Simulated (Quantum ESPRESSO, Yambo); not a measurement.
# A GW chain in Yambo: MoSeS (2H monolayer (Janus)), part 2 of 3

Aim: the G0W0 gap of MoSeS (2H monolayer (Janus)) on PBE with spin-orbit coupling, step by step.

Quantum ESPRESSO 7.5 and Yambo 5.3.0; PBE and many-body steps on it, plane waves. Known limits of the many-body steps: not at the basis limit.

So far. Step 2 (Ground state): The gap is direct, at (0.333, 0.333, 0.000). Step 3 (Bands along the symmetry lines): The gap is 1.472 eV, as in the run before at this level.

### Step 4. Empty states on the mesh, 6×6×1 mesh, 202 bands

Level of this step: DFT, PBE with spin-orbit coupling, plane waves, norm-conserving pseudopotentials (Quantum ESPRESSO).

The sums over transitions need many empty states on a uniform mesh; this step solves for them.

Contents of pw.in:

```
&control
  calculation = 'nscf'
  prefix = 'x'
  outdir = 'o'
  pseudo_dir = 'pseudo'
/
&system
  ibrav = 0
  nat = 3
  ntyp = 3
  ecutwfc = 104.0
  nbnd = 202
  force_symmorphic = .true.
  noncolin = .true.
  lspinorb = .true.
/
&electrons
  conv_thr = 1e-9
  electron_maxstep = 80
  diago_full_acc = .true.
  diago_thr_init = 5e-6
/
ATOMIC_SPECIES
  Mo 95.95 Mo.upf
  S 32.06 S.upf
  Se 78.971 Se.upf
CELL_PARAMETERS angstrom
  3.2520931010 -0.0000000003 0.0000000000
  -1.6260465503 2.8163952411 0.0000000000
  0.0000000000 0.0000000000 16.0000000000
ATOMIC_POSITIONS crystal
  Mo 0.3333333333 0.6666666667 0.5036921124
  S 0.6666666667 0.3333333333 0.5991880440
  Se 0.6666666667 0.3333333333 0.3971198436
K_POINTS automatic
  6 6 1 0 0 0
```

Launch:

```console
> OMP_NUM_THREADS=1 mpirun -n 4 pw.x -nk 4 -in pw.in > pw.out
```

The log of the run:

```text
[banner, memory and clock lines left out]
Program PWSCF v.7.5 starts

     Atomic positions and unit cell read from directory:
     o/x.save/

     Message from routine setup:
     using ibrav=0 with symmetry is DISCOURAGED, use correct ibrav instead

     G-vector sticks info

     bravais-lattice index     =            0
     lattice parameter (alat)  =       6.1456  a.u.
     unit-cell volume          =     988.9473 (a.u.)^3
     number of atoms/cell      =            3
     number of atomic types    =            3
     number of electrons       =        44.00
     number of Kohn-Sham states=          202
     kinetic-energy cutoff     =     104.0000  Ry
     charge density cutoff     =     416.0000  Ry
     Exchange-correlation= PBE
                           (   1   4   3   4   0   0   0)
     Non magnetic calculation with spin-orbit

     celldm(1)=   6.145565  celldm(2)=   0.000000  celldm(3)=   0.000000
     celldm(4)=   0.000000  celldm(5)=   0.000000  celldm(6)=   0.000000

     crystal axes: (cart. coord. in units of alat)
               a(1) = (   1.000000  -0.000000   0.000000 )
               a(2) = (  -0.500000   0.866025   0.000000 )
               a(3) = (   0.000000   0.000000   4.919908 )

     reciprocal axes: (cart. coord. in units 2 pi/alat)
               b(1) = (  1.000000  0.577350 -0.000000 )
               b(2) = (  0.000000  1.154701 -0.000000 )
               b(3) = ( -0.000000 -0.000000  0.203256 )
     Pseudo is Norm-conserving + core correction, Zval = 14.0
     Generated using ONCVPSP code by D. R. Hamann
     Using radial grid of 1640 points, 10 beta functions with:
     Pseudo is Norm-conserving + core correction, Zval =  6.0
     Generated using ONCVPSP code by D. R. Hamann
     Using radial grid of 1146 points, 10 beta functions with:
     Pseudo is Norm-conserving + core correction, Zval = 24.0
     Generated using ONCVPSP code by D. R. Hamann
     Using radial grid of 1214 points, 10 beta functions with:
     Mo               14.00    95.95000     Mo( 1.00)
     S                 6.00    32.06000     S ( 1.00)
     Se               24.00    78.97100     Se( 1.00)

      6 Sym. Ops. (no inversion) found

   Cartesian axes

     site n.     atom                  positions (alat units)
         1        Mo     tau(   1) = (  -0.0000000   0.5773503   2.4781190  )
         2        S      tau(   2) = (   0.5000000   0.2886751   2.9479503  )
         3        Se     tau(   3) = (   0.5000000   0.2886751   1.9537932  )

     number of k points=     7
                       cart. coord. in units 2pi/alat
        k(    1) = (   0.0000000   0.0000000   0.0000000), wk =   0.0277778
        k(    2) = (   0.0000000   0.1924501   0.0000000), wk =   0.1666667
        k(    3) = (   0.0000000   0.3849002   0.0000000), wk =   0.1666667
        k(    4) = (  -0.0000000  -0.5773503   0.0000000), wk =   0.0833333
        k(    5) = (   0.1666667   0.2886751   0.0000000), wk =   0.1666667
        k(    6) = (   0.1666667   0.4811252   0.0000000), wk =   0.3333333
        k(    7) = (   0.3333333   0.5773503   0.0000000), wk =   0.0555556

     Dense  grid:   141473 G-vectors     FFT dimensions: (  40,  40, 200)

     The potential is recalculated from file :
     o/x.save/charge-density

     Starting wfcs are   54 randomized atomic wfcs +  148 random wfcs

     Band Structure Calculation

     End of band structure calculation

          k = 0.0000 0.0000 0.0000 ( 17583 PWs)   bands (ev):

  -206.4935-206.4935-149.9711-149.9711-144.1185-144.1185-144.0808-144.0808
   -59.6541 -59.6541 -46.7768 -46.7768 -46.7304 -46.7304 -45.8928 -45.8928
   -45.8531 -45.8531 -45.8330 -45.8330 -35.3990 -35.3990 -32.9620 -32.9620
   -32.8284 -32.8284 -13.0194 -13.0194 -11.7370 -11.7370  -4.2904  -4.2904
[...]
[... 14 further rows ...]
[...]
36.7408  36.7410

          k = 0.0000 0.1925 0.0000 ( 17639 PWs)   bands (ev):

  -206.4935-206.4935-149.9711-149.9711-144.1185-144.1185-144.0808-144.0808
[...]
[... 14 further rows ...]
[...]
36.7762  36.7767

          k = 0.0000 0.3849 0.0000 ( 17715 PWs)   bands (ev):

  -206.4935-206.4935-149.9711-149.9711-144.1186-144.1186-144.0808-144.0808
[...]
13.5379  13.5557  14.5865  14.5905  15.0158  15.0164  15.3146  15.3322
     [... 14 further rows ...]
    37.0995  37.1136  37.5601  37.5616  37.9773  37.9802  38.2675  38.2851
    38.7129  38.7204

          k =-0.0000-0.5774 0.0000 ( 17688 PWs)   bands (ev):

     [... further k-points ...]

     highest occupied, lowest unoccupied level (ev):     1.2343    2.7061

     XML data file, pseudopotentials, collected wavefunctions
```

Run time: 3.7 min. Hardware: 4 MPI ranks of Arm Neoverse V1, shared host; peak memory 2.8 GiB.

Numbers from this step:

```yaml
gap: 1.472 eV
k_of_the_valence_top: 0.3333, 0.3333, 0
k_of_the_conduction_bottom: 0.3333, 0.3333, 0
least_direct_gap: 1.472 eV
k_points_computed: 7
lowest_point_of_the_top_converged_band_above_the_valence_top: 35.51 eV
```

On this mesh the gap is 1.472 eV.

### Step 5. Conversion and set-up

This step: Yambo 5.3.0; conversion and set-up on PBE with spin-orbit coupling, plane waves, norm-conserving pseudopotentials.

The states are converted to the many-body program's format and the q mesh is built.

Launch:

```console
> (cd o/x.save; p2y > p2y.log; mv SAVE ../..); yambo > setup.log
```

The log of the run:

```text
 Yambo, version 5.3.0

 [02] CORE Variables Setup
 =========================

  [02.01] Unit cells
  ==================

  Cell kind             :  HCP
  Atoms in the cell     :  Mo  S  Se
  number of Mo atoms    :  1
  number of S  atoms    :  1
  number of Se atoms    :  1

  List of atomic masses
  Mass of Mo    :  95.95000
  Mass of S     :  32.06000
  Mass of Se    :  78.97100

  List of atomic coordinates    : [cc]
  Mo1       : -0.55315E-10   3.5481       15.229      order 1
  S1       :   3.07278   1.77407  18.11682  order 2
  Se1       :   3.07278   1.77407  12.00716  order 3

  Alat factors          :   6.14557   5.32222  30.23562 [a.u.]
  Direct lattice volume :  988.9473 [a.u.]
  Direct lattice vectors:  A[ 1 ]  A[ 2 ]  A[ 3 ]
   A[ 1 ]:   1.0000     -0.10652E-09   0.0000      [iru]
    6.1456     -0.56692E-09   0.0000      [cc]
   A[ 2 ]: -0.500000  1.000000  0.000000  [iru]
  -3.072783  5.322216  0.000000  [cc]
   A[ 3 ]:  0.000000  0.000000  1.000000  [iru]
    0.00000   0.00000  30.23562  [cc]

  Recip. lattice volume :  0.250822 [a.u.]
  Recip. lattice vectors:  B[ 1 ]  B[ 2 ]  B[ 3 ]
   B[ 1 ]:  1.000000  0.500000  0.000000  [iku]
   1.022393  0.590279 -0.000000  [cc]
   B[ 2 ]:  0.10652E-09   1.0000       0.0000      [iku]
   0.10890E-09   1.1806      -0.0000      [cc]
   B[ 3 ]:  0.000000  0.000000  1.000000  [iku]
  -0.000000 -0.000000  0.207807  [cc]

  [02.02] Symmetries
  ==================

  Inversion symmetry    : yes
  Spatial inversion     : no
  Inversion index       :   7
  K-space Time-reversal : yes
  Magnetic symmetries   : no
  Time-reversal derived K-space symmetries:   7  12
  Group table correct   : yes
  Symmetries units      :  [cc]

   [S  1]:   1.0000     -0.52115E-26   0.0000      0.55007E-16   1.0000       0.0000       0.0000       0.0000       1.0000
   [S  2]: -0.500000  0.866025  0.000000 -0.866025 -0.500000  0.000000  0.000000  0.000000  1.000000
   [S  3]: -0.500000 -0.866025  0.000000  0.866025 -0.500000  0.000000  0.000000  0.000000  1.000000
   [S  4]:  -1.0000      0.18450E-09   0.0000      0.14203E-09   1.0000       0.0000       0.0000       0.0000       1.0000
   [S  5]:  0.500000  0.866025  0.000000  0.866025 -0.500000  0.000000  0.000000  0.000000  1.000000
   [S  6]:  0.500000 -0.866025  0.000000 -0.866025 -0.500000  0.000000  0.000000  0.000000  1.000000
   [S* 7]:  -1.0000      0.52115E-26  -0.0000     -0.55007E-16  -1.0000      -0.0000      -0.0000      -0.0000      -1.0000
   [S* 8]:  0.500000 -0.866025 -0.000000  0.866025  0.500000 -0.000000 -0.000000 -0.000000 -1.000000
   [S* 9]:  0.500000  0.866025 -0.000000 -0.866025  0.500000 -0.000000 -0.000000 -0.000000 -1.000000
   [S*10]:   1.0000     -0.18450E-09  -0.0000     -0.14203E-09  -1.0000      -0.0000      -0.0000      -0.0000      -1.0000
   [S*11]: -0.500000 -0.866025 -0.000000 -0.866025  0.500000 -0.000000 -0.000000 -0.000000 -1.000000
[...]
K/Q-points units:
  rlu = crystal or reduced units; cc = cartesian coordinates; iku = interal k-units

  K [1]          [rlu]:  0.000000  0.000000  0.000000
         WF components:  17583
  K [2]          [rlu]: -0.71101E-26  0.16667       0.0000
         WF components:  17639
  K [3]          [rlu]: -0.77578E-26  0.33333       0.0000
         WF components:  17715
  K [4]          [rlu]:  0.12687E-25 -0.50000       0.0000
         WF components:  17688
  K [5]          [rlu]:  0.166667  0.166667  0.000000
         WF components:  17726
  K [6]          [rlu]:  0.166667  0.333333  0.000000
         WF components:  17745
  K [7]          [rlu]:  0.333333  0.333333  0.000000
         WF components:  17754

  [02.05] Energies & Occupations
  ==============================

  [X] === General ===
  [X] Electronic Temperature                        :  0.000000  0.000000 [eV K]
  [X] Bosonic    Temperature                        :  0.000000  0.000000 [eV K]
  [X] Finite Temperature mode                       : no
  [X] El. density                                   :  0.30025E+24 [cm-3]
  [X] Fermi Level                                   :  1.234255 [eV]

  [X] === Gaps and Widths ===
  [X] Conduction Band Min                           :  1.471805 [eV]
  [X] Valence Band Max                              :  0.000000 [eV]
  [X] Filled Bands                                  :   44
  [X] Empty Bands                                   :   45  202
  [X] Direct Gap                                    :  1.471805 [eV]
  [X] Direct Gap localized at k                     :   7
  [X] Indirect Gap                                  :  1.471805 [eV]
  [X] Indirect Gap between kpts                     :   7   7
  [X] Last valence band width                       :  0.950795 [eV]
  [X] 1st conduction band width                     :  1.188949 [eV]

  E @ K [1]:  [eV]
  -207.7278 -207.7278 -151.2053 -151.2053 -145.3528 -145.3528 -145.3150 -145.3150
[...]
occ @ K [1]
[...]
E @ K [2]:  [eV]
[...]
occ @ K [2]
[...]
E @ K [3]:  [eV]
[...]
occ @ K [3]
[...]
E @ K [4]:  [eV]
[...]
occ @ K [4]
[...]
E @ K [5]:  [eV]
[...]
occ @ K [5]
[...]
E @ K [6]:  [eV]
[...]
occ @ K [6]
[...]
E @ K [7]:  [eV]
[...]
occ @ K [7]
[...]
0.000000  0.000000  0.000000  0.000000  0.000000  0.000000  0.000000  0.000000
   0.000000  0.000000  0.000000  0.000000  0.000000  0.000000  0.000000  0.000000

 [03] Transferred momenta grid and indexing
 ==========================================

 IBZ Q-points                                      :   7
 BZ  Q-points                                      :   36

 K/Q-points units:
 rlu = crystal or reduced units; cc = cartesian coordinates; iku = interal k-units

 Q [1]          [rlu]:  0.000000  0.000000  0.000000
 Q [2]          [rlu]:  0.10586E-16  0.16667       0.0000
 Q [3]          [rlu]:  0.21172E-16  0.33333       0.0000
 Q [4]          [rlu]: -0.31758E-16 -0.50000       0.0000
 Q [5]          [rlu]:  0.166667  0.166667  0.000000
 Q [6]          [rlu]:  0.166667  0.333333  0.000000
 Q [7]          [rlu]:  0.333333  0.333333  0.000000

  [03.01] X indexes
  =================

   [03.01.01] Sigma indexes
   ========================

 [06] Game Over & Game summary
```

Hardware: 1 MPI rank.

[end of part 2 of 3]

[Paths, hosts, dates, memory and timing lines, banners, echoed tables and standing remarks are left out of the program output.]

[Logs are printed without paths, hosts, clocks, repeated set-up lines and the standing remarks that a program may print on its own settings, such as how far it seeks lower states.]

[Runs of the session that timed out or met a known fault of the program may be left out.]

[Hosts, paths, dates, database ids (printed as entryN), source tags and the programs' standing remarks are cut or masked in the printed files.]
